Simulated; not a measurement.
Consider Mo wire along [100], 21 atoms a period.

The cell holds 21 atoms: 21 Mo. Cell: a = 16.280 Å, b = 16.280 Å, c = 3.119 Å, α = 90.0°, β = 90.0°, γ = 90.0°. Vacuum lies along a and b. The structure's axis is c.

```xyz
21
Lattice="16.2800 0.0000 0.0000 0.0000 16.2800 0.0000 0.0000 0.0000 3.1189" Properties=species:S:1:pos:R:3
Mo    5.0135    5.0135    0.0000
Mo    4.9614    8.1400    0.0000
Mo    5.0135   11.2665    0.0000
Mo    8.1400    4.9614    0.0000
Mo    8.1400    8.1400    0.0000
Mo    8.1400   11.3186    0.0000
Mo   11.2665    5.0135    0.0000
Mo   11.3186    8.1400    0.0000
Mo   11.2665   11.2665    0.0000
Mo    3.6202    6.5628    1.5595
Mo    3.6202    9.7172    1.5595
Mo    6.5628    3.6202    1.5595
Mo    6.5696    6.5696    1.5595
Mo    6.5696    9.7104    1.5595
Mo    6.5628   12.6598    1.5595
Mo    9.7172    3.6202    1.5595
Mo    9.7104    6.5696    1.5595
Mo    9.7104    9.7104    1.5595
Mo    9.7172   12.6598    1.5595
Mo   12.6598    6.5628    1.5595
Mo   12.6598    9.7172    1.5595
```

Computed with an electronic-structure code: DFT PBE, plane waves, PAW; bands of a perfect wire; PAW set soft_1. Run with cutoff 420 eV, 1×1×26 k-mesh, Fermi-Dirac occupations, smearing width 0.05 eV, PAW set soft 1.

**Question.** Give the electronic bands at this level of theory.

An even count of 294 valence electrons could fill 147 bands, but bands overlap in energy here, so the system is a metal. Of the bands kept, 6 cross the Fermi level on this path.

The electronic bands at the labelled points (eV, zero at the Fermi level; # counts the bands kept):

| point | #47 | #48 | #49 | #50 | #51 | #52 | #53 | #54 |
| --- | --- | --- | --- | --- | --- | --- | --- | --- |
| Γ | -0.44 | -0.42 | -0.35 | -0.22 | -0.06 | -0.04 | 0.14 | 0.18 |
| halfway | -0.68 | -0.51 | -0.18 | -0.18 | 0.15 | 0.17 | 0.17 | 0.19 |
| Z | 0.13 | 0.17 | 0.23 | 0.35 | 0.35 | 0.82 | 0.83 | 0.96 |

Run time: 3.5 min on 4 threads of Intel Xeon Platinum 8259CL at 2.50GHz (Skylake/Cascade Lake), shared host (SCF, bands and DOS, PBE, Mo, 21 atoms, k-mesh 1×1×26, cutoff 420 eV).

[Logs are printed without paths, hosts, clocks, repeated set-up lines and the standing remarks that a program may print on its own settings, such as how far it seeks lower states.]

[Hosts, paths, dates, database ids (printed as entryN), source tags and the programs' standing remarks are cut or masked in the printed files.]
